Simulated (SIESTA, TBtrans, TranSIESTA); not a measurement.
# 5 layers of Nb in Li(100), on the host's in-plane sites (relaxed at zero bias, lead layers held): electron transport, part 2 of 5

Which level of theory is enough for the transmission of 5 layers of Nb in Li(100), on the host's in-plane sites (relaxed at zero bias, lead layers held)? The current runs along the third cell vector; the first and last atoms are layers of the leads.

SIESTA 5.4.2, TranSIESTA 5.4.2 and TBtrans 5.4.2; PBE, numerical atomic orbitals (DZP), PseudoDojo norm-conserving files converted to PSML; other levels are named step by step (the session's first sound run).

So far. Step 2 (Relaxation with the leads held): The path lists 5 of the run's 6 geometries; the energy of the last one is missing from the table. From the first geometry to the last the energy changes by -0.296 eV. Step 3 (Bulk run of the lead): SIESTA lists orbital radii in bohr. The longest on the lead's atoms, 8.99 bohr, is 4.76 Å, so two such orbitals overlap up to 9.51 Å; the nearest atoms of layers two apart are 8.94 Å apart.

### Step 4. The junction at zero bias, case PBE, DZP

This step: PBE, numerical atomic orbitals (DZP), PseudoDojo norm-conserving files converted to PSML; open system by non-equilibrium Green functions (TranSIESTA 5.4.2).

System of this step: 5 layers of Nb in Li(100), on the host's in-plane sites as built, then relaxed. The cell holds 18 atoms: 13 Li and 5 Nb. Its edges and angles: a = 3.440 Å, b = 3.440 Å, c = 30.091 Å, α = 90.0°, β = 90.0°, γ = 90.0°. Regions: left electrode layer, 4 atoms (4 Li); scattering region, 10 atoms (5 Li and 5 Nb); right electrode layer, 4 atoms (4 Li). The structure's axis is c.

The scattering region is made self-consistent with the leads attached; the density comes from a contour in the complex plane, and the charge is free to flow in or out.

Input file DEV.fdf:

```
SystemLabel DEV
NumberOfAtoms 18
NumberOfSpecies 2
%block ChemicalSpeciesLabel
  1 3 Li
  2 41 Nb
%endblock ChemicalSpeciesLabel
LatticeConstant 1.0 Ang
%block LatticeVectors
  3.440000 0.000000 0.000000
  0.000000 3.440000 0.000000
  0.000000 0.000000 30.091030
%endblock LatticeVectors
AtomicCoordinatesFormat Ang
%block AtomicCoordinatesAndAtomicSpecies
  0.000000 0.000000 0.860000 1
  1.720000 1.720000 2.580000 1
  0.000000 0.000000 4.300000 1
  1.720000 1.720000 6.020000 1
  0.000000 0.000000 7.768866 1
  1.720000 1.720000 9.425368 1
  -0.000000 -0.000000 11.194770 2
  1.720000 1.720000 12.552947 2
  0.000000 0.000000 14.185385 2
  1.720000 1.720000 15.819419 2
  0.000000 0.000000 17.177027 2
  1.720000 1.720000 18.945535 1
  0.000000 0.000000 20.601996 1
  1.720000 1.720000 22.349368 1
  0.000000 0.000000 24.071030 1
  1.720000 1.720000 25.791030 1
  0.000000 0.000000 27.511030 1
  1.720000 1.720000 29.231030 1
%endblock AtomicCoordinatesAndAtomicSpecies
XC.Functional GGA
XC.Authors PBE
PAO.BasisSize DZP
PAO.EnergyShift 0.01 Ry
PAO.SplitNorm 0.15
Mesh.Cutoff 300 Ry
ElectronicTemperature 300 K
Spin non-polarized
MaxSCFIterations 200
SCF.MustConverge true
SCF.DM.Tolerance 0.002
SCF.H.Tolerance 0.03 eV
TS.SCF.DM.Tolerance 0.0001
TS.SCF.H.Tolerance 2.205e-04 Ry
SCF.Mixer.Method Pulay
SCF.Mixer.Weight 0.05
SCF.Mixer.History 10
WriteMullikenPop 1
PAO.Polarization.NonPerturbative true
%block kgrid.MonkhorstPack
  8 0 0 0.0
  0 8 0 0.0
  0 0 2 0.0
%endblock kgrid.MonkhorstPack
%block TS.Elecs
  Left
  Right
%endblock TS.Elecs
%block TS.Elec.Left
  HS ELEC.TSHS
  DM-init bulk
  chemical-potential Left
  semi-inf-direction -A3
  electrode-position 1
  bulk true
  Eta 0.0001 eV
  Out-of-core true
  tbt.Out-of-core false
%endblock TS.Elec.Left
%block TS.Elec.Right
  HS ELEC.TSHS
  DM-init bulk
  chemical-potential Right
  semi-inf-direction +A3
  electrode-position end -1
  bulk true
  Eta 0.0001 eV
  Out-of-core true
  tbt.Out-of-core false
%endblock TS.Elec.Right
%block TS.ChemPots
  Left
  Right
%endblock TS.ChemPots
%block TS.ChemPot.Left
  mu V/2
  contour.eq
    begin
      C-Left
      T-Left
    end
%endblock TS.ChemPot.Left
%block TS.Contour.C-Left
  part circle
  from -80.0 eV + V/2 to -10 kT + V/2
  points 40
  method g-legendre
%endblock TS.Contour.C-Left
%block TS.Contour.T-Left
  part tail
  from prev to inf
  points 10
  method g-fermi
%endblock TS.Contour.T-Left
%block TS.ChemPot.Right
  mu -V/2
  contour.eq
    begin
      C-Right
      T-Right
    end
%endblock TS.ChemPot.Right
%block TS.Contour.C-Right
  part circle
  from -80.0 eV - V/2 to -10 kT - V/2
  points 40
  method g-legendre
%endblock TS.Contour.C-Right
%block TS.Contour.T-Right
  part tail
  from prev to inf
  points 10
  method g-fermi
%endblock TS.Contour.T-Right
TS.Elecs.Neglect.Principal true
TS.Contours.Eq.Pole 2.5 eV
%block TS.Contours.nEq
  neq
%endblock TS.Contours.nEq
%block TS.Contour.nEq.neq
  part line
  from -|V|/2 - 5 kT to |V|/2 + 5 kT
  delta 0.02 eV
  method mid-rule
%endblock TS.Contour.nEq.neq
Diag.ParallelOverK true
SaveElectrostaticPotential true
DM.UseSaveDM true
SolutionMethod transiesta
TS.Voltage 0 eV
TS.SCF.dQ.Converge false
TS.Contours.nEq.Eta 0.005 eV
```

Started as:

```
OMP_NUM_THREADS=1 mpirun -n 4 siesta DEV.fdf > dzp.scf0.out
```

Log:

```text
[set-up: chosen lines alone; mixer, timer, moment and ruler lines and repeats of a warning are left out throughout]
                           *  WELCOME TO SIESTA  *
reinit: Reading from file DEV.fdf
reinit: System Label: DEV
Semicore shell(s) with  2 electrons included in the valence for Li
Semicore shell(s) with  8 electrons included in the valence for Nb
# WARNING: This information might be incomplete!
siesta: System type = bulk
initatomlists: Number of atoms, orbitals, and projectors:     18   173   194
redata: Spin configuration                          = none
redata: Mesh Cutoff                                 =   300.0000 Ry
redata: Max. number of SCF Iter                     =      200
Total number of electrons:   104.000000
siesta: k-grid: Number of k-points = 77
Electrode: Left has very few k-points in the semi-infinite direction, at least 20 is recommended.
ts: Voltage                                         =    0.0000 Volts
ts: Electronic temperature                          =  300.000000 K
ts: Solution method                                 =    BTD
ts:           >> Electrodes <<
ts: >> Left
ts:   Semi-infinite direction for electrode         = negative wrt. E3
ts:   Chemical shift                                =    0.000000 eV
ts:   Electronic temperature                        =  300.000000 K
ts:   Bulk H, S in electrode region                 =    T
ts: >> Right
ts:   Semi-infinite direction for electrode         = positive wrt. E3
ts:   Chemical shift                                =    0.000000 eV
ts:   Electronic temperature                        =  300.000000 K
ts:   Bulk H, S in electrode region                 =    T
ts:            >> Residual contour <<
ts:    Number of poles                              =   16
ts:          >> Equilibrium contour <<
 Left principal cell is extending out with 64 elements:
    Atom 4 connects with atom 1
    Orbital 23 connects with orbital 5
    Hamiltonian value: |H(23,2357)|@R=2 =  0.223E-02 eV
    Overlap          :  S(23,2357)|@R=2 = -0.655E-05
 Right principal cell is extending out with 64 elements:
    Atom 1 connects with atom 4
    Orbital 5 connects with orbital 23
    Hamiltonian value: |H(5,3551)|@R=-2 =  0.223E-02 eV
    Overlap          :  S(5,3551)|@R=-2 = -0.655E-05
Attempting to read DM, EDM from TSDE file... Failed...
Attempting to read DM from file... Failed...
transiesta: Initialization run using siesta
InitMesh: MESH = 36 x 36 x 320 = 414720
InitMesh: Mesh cutoff (required, used) =   300.000   302.684 Ry
[...]
iscf     Eharris(eV)        E_KS(eV)     FreeEng(eV)     dDmax    Ef(eV) dHmax(eV)
   scf:    1    -5925.934522    -9337.581679    -9337.608341  0.693210 -4.409128541.038294
   scf:    2     5080.031561    -7253.287391    -7253.311434  3.487933-24.588895836.166250
   scf:    3   -10540.391564    -9240.209626    -9240.227910  2.915153-11.112633561.708419
   scf:    4    -9498.731770    -9370.961468    -9370.976899  0.089818-10.133842542.459666
   scf:    5    -9149.901912    -9261.451532    -9261.468057  0.096989-12.090871559.086114
   scf:    6    -9432.761393    -9347.725956    -9347.742269  0.066399-10.240543544.639103
   scf:    7    -5763.593724   -10031.700020   -10031.726699  0.851797 -1.200216415.205157
   scf:    8    13240.108684     -870.600862     -870.616909  6.208315  4.803033**********
   scf:    9    -3197.136507    -2052.035091    -2052.052864  1.980356  4.247944**********
   scf:   10      560.591033     -767.084931     -767.104814  1.992817  4.833794**********
   scf:   11    12314.279407     5411.528365     5411.503258  5.663240  7.169835**********
   scf:   12    28264.622541    16166.668797    16166.648265 18.738429  9.647306**********
[... 45 further cycles ...]
ts-scf:   17   -11135.603247   -11135.759413   -11135.759413  0.006889 -6.061682  0.621960
ts-q:         D        E1        C1        E2        C2         dQ
ts-q:    79.330    11.307     0.662    11.307     0.683 -0.179E-01
ts-scf:   18   -11136.187377   -11135.970141   -11135.970141  0.002849 -6.061682  0.447971
ts-q:    79.338    11.307     0.666    11.307     0.685 -0.487E-02
ts-scf:   19   -11136.333789   -11136.149133   -11136.149133  0.004463 -6.061682  0.194017
ts-q:    79.336    11.307     0.665    11.307     0.684 -0.764E-02
ts-scf:   20   -11136.047157   -11136.098871   -11136.098871  0.000957 -6.061682  0.202075
ts-q:    79.338    11.307     0.667    11.307     0.684 -0.440E-02
ts-scf:   21   -11136.129783   -11136.113732   -11136.113732  0.003489 -6.061682  0.039178
ts-q:    79.335    11.307     0.666    11.307     0.684 -0.800E-02
ts-scf:   22   -11136.111261   -11136.113588   -11136.113588  0.004253 -6.061682  0.173819
ts-q:    79.336    11.307     0.666    11.307     0.684 -0.711E-02
ts-scf:   23   -11136.137306   -11136.125220   -11136.125220  0.000420 -6.061682  0.147660
ts-q:    79.338    11.307     0.668    11.307     0.684 -0.292E-02
ts-scf:   24   -11136.219182   -11136.171225   -11136.171225  0.002214 -6.061682  0.026589
ts-q:    79.339    11.307     0.668    11.307     0.684 -0.267E-02
ts-scf:   25   -11136.162769   -11136.166934   -11136.166934  0.000332 -6.061682  0.014985
ts-q:    79.339    11.307     0.668    11.307     0.684 -0.238E-02
ts-scf:   26   -11136.176051   -11136.171418   -11136.171418  0.000123 -6.061682  0.005711
ts-q:    79.339    11.307     0.668    11.307     0.684 -0.237E-02
ts-scf:   27   -11136.180671   -11136.176041   -11136.176041  0.000213 -6.061682  0.002394
ts-q:    79.339    11.307     0.668    11.307     0.684 -0.238E-02
ts-scf:   28   -11136.179860   -11136.177954   -11136.177954  0.000100 -6.061682  0.001442
SCF Convergence by DM+H criterion
max |DM_out - DM_in|         :     0.0000998517
max |H_out - H_in|      (eV) :     0.0014417540
     Q(TS) - Q(dev)          :    -0.0023816229
SCF cycle converged after 28 iterations
[...]
siesta: E_KS(eV) =           -11015.2152
[...]
Max    0.196617    constrained
[...]
Max    0.196617    constrained
[...]
transiesta: Charge distribution, target =    104.00000
Total charge                  [Q]  :    103.99762
Device                        [D]  :     79.33872
Left                          [E1] :    11.30673
Left                 / device [C1] :     0.66802
Right                         [E2] :    11.30673
Right                / device [C2] :     0.68415
Other                         [O]  :      0.69327
Excess charge                [dQ]  : -2.38162E-03
[...]
siesta: Final energy (eV):
siesta:  Band Struct. =   -3370.253869
siesta:       Kinetic =    4305.015368
siesta:       Hartree =   29784.354470
siesta:         Edftu =       0.000000
siesta:       Eso     =       0.000000
siesta:    Ext. field =       0.000000
siesta:         Exch. =   -2205.941074
siesta:         Corr. =    -156.206089
siesta:     Bulk bias =       0.000000
siesta:   Exch.-corr. =   -2362.147163
siesta:  Ion-electron =  -65147.286243
siesta:       Ion-ion =   22404.848356
siesta:       Ekinion =       0.000000
siesta: D3 dispersion =       0.000000
siesta:         Total =  -11015.215211
ts:         E-dN  =       0.000000
ts:     Band Stru =   -2470.924468
ts:       Kinetic =    3169.560539
ts:      Ion-elec =  -64132.794157
ts:         Total =  -11136.177954
siesta:         Fermi =      -6.061682
siesta: Atomic forces (eV/Ang):
siesta:      1    0.000000   -0.000000    0.010241
siesta:      2   -0.000000    0.000000    0.005186
siesta:      3    0.000000   -0.000000   -0.105286
siesta:      4   -0.000000    0.000000   -0.068026
siesta:      5    0.000000    0.000000    0.196617
siesta:      6    0.000000    0.000000    0.011730
siesta:      7   -0.000000    0.000001   -0.026254
siesta:      8    0.000000   -0.000000   -0.017566
siesta:      9   -0.000000   -0.000002    0.004632
siesta:     10    0.000000   -0.000000    0.019813
siesta:     11   -0.000000    0.000001    0.021069
siesta:     12    0.000000    0.000000    0.006021
siesta:     13    0.000000    0.000000   -0.068568
siesta:     14    0.000000   -0.000000   -0.044000
siesta:     15    0.000000   -0.000000    0.055305
siesta:     16   -0.000000    0.000000    0.013999
siesta:     17    0.000000   -0.000000   -0.012077
siesta:     18    0.000000    0.000000    0.003476
siesta: ----------------------------------------
siesta:    Tot    0.000000   -0.000000    0.006313
[...]
WARNING: BASIS_ENTHALPY and BASIS_HARRIS_ENTHALPY files are deprecated. They will be removed in future releases.
[...]
Mulliken Atomic Populations:
Atom #   charge [q] valence [e]  Species
     1    -0.000059    3.000059  Li
     2    -0.000152    3.000152  Li
     3     0.010455    2.989545  Li
     4     0.002378    2.997622  Li
     5    -0.007139    3.007139  Li
     6    -0.112931    3.112931  Li
     7     0.164644   12.835356  Nb
     8    -0.021380   13.021380  Nb
     9    -0.068468   13.068468  Nb
    10    -0.021589   13.021589  Nb
    11     0.161063   12.838937  Nb
    12    -0.109949    3.109949  Li
    13    -0.006793    3.006793  Li
    14     0.007740    2.992260  Li
    15     0.004098    2.995902  Li
    16     0.002020    2.997980  Li
    17    -0.001526    3.001526  Li
    18    -0.000031    3.000031  Li
--------------------
 Total     0.002382
[...]
Job completed
Job completed
```

Elapsed: 2.6 min, on 4 MPI ranks of Arm Neoverse V1, shared host; peak memory 0.99 GiB.

This step gave:

| Quantity | Value |
| --- | --- |
| orbitals | 173 |
| excess charge of the open region | -0.00238 e |

The open region is not held to a fixed charge; it ends 0.0024 electron under neutrality, which is small.

### Step 5. T(E) at 0 V, case PBE, DZP

This step: PBE, numerical atomic orbitals (DZP), PseudoDojo norm-conserving files converted to PSML; open system by non-equilibrium Green functions (TBtrans 5.4.2).

T(E) comes from the Green function of the saved Hamiltonian with both leads attached, energy by energy.

Input file TBT.fdf:

```
TS.Voltage 0 eV
%block TBT.k
  14 0 0 0.0
  0 14 0 0.0
  0 0 1 0.0
%endblock TBT.k
%block TBT.Contour.line
  from -1.02 eV to 1.02 eV
  delta 0.04 eV
  method mid-rule
%endblock TBT.Contour.line
TBT.T.Bulk true
TBT.DOS.Gf true
TBT.T.Eig 0
TBT.Elecs.Eta 0.0001 eV
%include DEV.fdf
```

Started as:

```
OMP_NUM_THREADS=1 mpirun -n 4 tbtrans TBT.fdf > dzp.tbt0.out
```

Log:

```text
[set-up: chosen lines alone; mixer, timer, moment and ruler lines and repeats of a warning are left out throughout]
                           *  WELCOME TO TBtrans  *
reinit: Reading from file TBT.fdf
reinit: System Label: DEV
tbt: Number of transport k-points = 100
tbt: Electronic temperature (reference)             =  300.0000 K
tbt: No applied bias
tbt:           >> Electrodes <<
tbt: >> Left
tbt:   Chemical shift                               =    0.000000 eV
tbt:   Electronic temperature                       =  300.000000 K
tbt:   Electrode self-energy imaginary Eta          =  0.1000E-03 eV
tbt: >> Right
tbt:   Chemical shift                               =    0.000000 eV
tbt:   Electronic temperature                       =  300.000000 K
tbt:   Electrode self-energy imaginary Eta          =  0.1000E-03 eV
ts:              >> TBtrans contour <<
 Left principal cell is extending out with 64 elements:
    Atom 4 connects with atom 1
    Orbital 23 connects with orbital 5
    Hamiltonian value: |H(23,2357)|@R=2 =  0.223E-02 eV
    Overlap          :  S(23,2357)|@R=2 = -0.655E-05
 Right principal cell is extending out with 64 elements:
    Atom 1 connects with atom 4
    Orbital 5 connects with orbital 23
    Hamiltonian value: |H(5,3551)|@R=-2 =  0.223E-02 eV
    Overlap          :  S(5,3551)|@R=-2 = -0.655E-05
Region (10): [A]-device
  [ 5 -- 14 ]
  [ 1 -- 4 ]
  [ 5 -- 9 ]
  [ 15 -- 18 ]
  [ 10 -- 14 ]
Region (3): [TRI] device region
tbt: [memory] sum of electrode and sparse: 3.825 MB
tbt: Estimated file size of DEV.TBT.nc: 3.432 MB
[...]
Currents (ensure entire Fermi function window):
Left -> Right, V [V] / I [A]:  0.00000     V /  0.00000     A
Left -> Right, V [V] / P [W]:  0.00000     V /  0.00000     W
```

Run time: 8.1 s. Hardware: 4 MPI ranks; peak memory 0.2 GiB.

Numbers from this step:

| Item | Value |
| --- | --- |
| transmission at the Fermi level | 0.6656 |
| open channels of the lead | 1.229 |
| conductance | 0.6538 G₀ |
| conductance per area | 4.28e14 S/m² |

One spin. The transmission by energy, zero at the Fermi level:

energy (eV), transmission and a bar from the least value:
```
   -1.000      0.385 ####
   -0.920      0.495 ##############
   -0.800      0.406 ######
   -0.720      0.333 
   -0.600      0.445 ##########
   -0.560      0.499 ##############
   -0.520      0.492 ##############
   -0.440      0.466 ###########
   -0.320      0.504 ###############
   -0.240      0.592 ######################
   -0.160      0.603 #######################
   -0.040      0.631 ##########################
    0.000      0.666 #############################
    0.040      0.671 #############################
    0.080      0.682 ##############################
    0.160      0.589 ######################
    0.240      0.637 ##########################
    0.280      0.675 #############################
    0.320      0.643 ###########################
    0.440      0.541 ##################
    0.520      0.533 #################
    0.600      0.562 ####################
    0.720      0.453 ##########
    0.800      0.418 #######
    0.920      0.335 
    1.000      0.407 ######
```

At the mean Fermi level; k in fractions of b1, b2. Transmission by k, the first 40 of 100 rows:

| k1 | k2 | weight | t |
| --- | --- | --- | --- |
| -0.4286 | 0 | 0.0102 | 1.308 |
| -0.3571 | 0 | 0.0102 | 0.8244 |
| -0.2857 | 0 | 0.0102 | 0.471 |
| -0.2143 | 0 | 0.0102 | 0.8531 |
| -0.1429 | 0 | 0.0102 | 0.9757 |
| -0.07143 | 0 | 0.0102 | 0.4413 |
| 0 | 0 | 0.005102 | 0.005187 |
| 0.5 | 0 | 0.005102 | 1.435 |
| -0.4286 | 0.07143 | 0.0102 | 1.39 |
| -0.3571 | 0.07143 | 0.0102 | 0.8987 |
| -0.2857 | 0.07143 | 0.0102 | 0.3721 |
| -0.2143 | 0.07143 | 0.0102 | 0.4338 |
| -0.1429 | 0.07143 | 0.0102 | 0.008369 |
| -0.07143 | 0.07143 | 0.0102 | 0.001814 |
| 0 | 0.07143 | 0.0102 | 0.4413 |
| 0.07143 | 0.07143 | 0.0102 | 0.001814 |
| 0.1429 | 0.07143 | 0.0102 | 0.008369 |
| 0.2143 | 0.07143 | 0.0102 | 0.4338 |
| 0.2857 | 0.07143 | 0.0102 | 0.3721 |
| 0.3571 | 0.07143 | 0.0102 | 0.8987 |
| 0.4286 | 0.07143 | 0.0102 | 1.39 |
| 0.5 | 0.07143 | 0.0102 | 1.592 |
| -0.4286 | 0.1429 | 0.0102 | 1.104 |
| -0.3571 | 0.1429 | 0.0102 | 0.9582 |
| -0.2857 | 0.1429 | 0.0102 | 0.02325 |
| -0.2143 | 0.1429 | 0.0102 | 0.9954 |
| -0.1429 | 0.1429 | 0.0102 | 0.1802 |
| -0.07143 | 0.1429 | 0.0102 | 0.008369 |
| 0 | 0.1429 | 0.0102 | 0.9757 |
| 0.07143 | 0.1429 | 0.0102 | 0.008369 |
| 0.1429 | 0.1429 | 0.0102 | 0.1802 |
| 0.2143 | 0.1429 | 0.0102 | 0.9954 |
| 0.2857 | 0.1429 | 0.0102 | 0.02325 |
| 0.3571 | 0.1429 | 0.0102 | 0.9582 |
| 0.4286 | 0.1429 | 0.0102 | 1.104 |
| 0.5 | 0.1429 | 0.0102 | 1.404 |
| -0.4286 | 0.2143 | 0.0102 | 0.9046 |
| -0.3571 | 0.2143 | 0.0102 | 0.8905 |
| -0.2857 | 0.2143 | 0.0102 | 0.006633 |
| -0.2143 | 0.2143 | 0.0102 | 0.006266 |

Mulliken DOS an atom, one spin over height of the atomic layer and energy from the Fermi level.

Ten even steps from '0' (0.08 states/eV) to '9' (0.80 states/eV), each cell a mean:
```
0062328032
1062226011
1072227011
1162226011
1183338111
1183238111
1252225121
2273437221
1274347221
1263436221
1294649321
1143334111
1152425111
1194649111
0053435111
0053535111
1075557010
1086468010
1097579010
1065456010
1065556010
0195759100
```
Columns: height of the atomic layer (Å) from 7.77 to 22.3 (not evenly spaced); rows upwards: energy from the Fermi level (eV) from -1 to 1.

One spin. Table of open channels of the lead by energy, zero at the Fermi level:

| energy (eV) | open channels of the lead |
| --- | --- |
| -1.000 | 0.903 |
| -0.920 | 0.903 |
| -0.880 | 0.903 |
| -0.800 | 0.943 |
| -0.720 | 0.984 |
| -0.640 | 0.984 |
| -0.600 | 0.984 |
| -0.520 | 1.03 |
| -0.440 | 1.03 |
| -0.360 | 1.09 |
| -0.320 | 1.09 |
| -0.240 | 1.15 |
| -0.160 | 1.19 |
| -0.120 | 1.19 |
| -0.040 | 1.23 |
| 0.000 | 1.23 |
| 0.040 | 1.23 |
| 0.120 | 1.23 |
| 0.160 | 1.27 |
| 0.240 | 1.31 |
| 0.320 | 1.30 |
| 0.360 | 1.26 |
| 0.440 | 1.28 |
| 0.520 | 1.22 |
| 0.600 | 1.26 |
| 0.640 | 1.26 |
| 0.720 | 1.18 |
| 0.800 | 1.24 |
| 0.880 | 1.20 |
| 0.920 | 1.12 |
| 1.000 | 1.04 |

One spin; device region. The density of states, device by energy, zero at the Fermi level; read off at these points:

| energy (eV) | density of states, device (states/eV) |
| --- | --- |
| -1.000 | 3.66 |
| -0.960 | 4.26 |
| -0.920 | 3.70 |
| -0.800 | 3.20 |
| -0.720 | 3.58 |
| -0.640 | 4.41 |
| -0.600 | 3.24 |
| -0.520 | 4.18 |
| -0.440 | 2.96 |
| -0.320 | 2.97 |
| -0.240 | 3.42 |
| -0.200 | 4.34 |
| -0.160 | 2.80 |
| -0.040 | 2.69 |
| 0.000 | 2.75 |
| 0.040 | 3.76 |
| 0.080 | 5.52 |
| 0.160 | 3.01 |
| 0.240 | 3.56 |
| 0.320 | 3.47 |
| 0.440 | 2.57 |
| 0.520 | 3.49 |
| 0.600 | 3.24 |
| 0.720 | 2.68 |
| 0.800 | 2.98 |
| 0.920 | 2.18 |
| 1.000 | 3.82 |

The conductance is 0.654 G0. By hand: With G0 = 2e²/h = 77.48 µS, G = 0.654 × 77.48 µS = 50.7 µS, a resistance of 19.7 kΩ a cell. Per area that is a resistance of 0.00234 Ω µm², or 1.09 fΩ m² once the contact resistance of the lead's 1.225 channels (thermal mean) is taken off.

(Continued in part 3 of 5.)

[Logs are printed without paths, hosts, clocks, repeated set-up lines and the standing remarks that a program may print on its own settings, such as how far it seeks lower states.]

[Hosts, paths, dates, database ids (printed as entryN), source tags and the programs' standing remarks are cut or masked in the printed files.]

[The hand estimate by Mott's formula is printed only where it lies within 25 % of the full integral.]
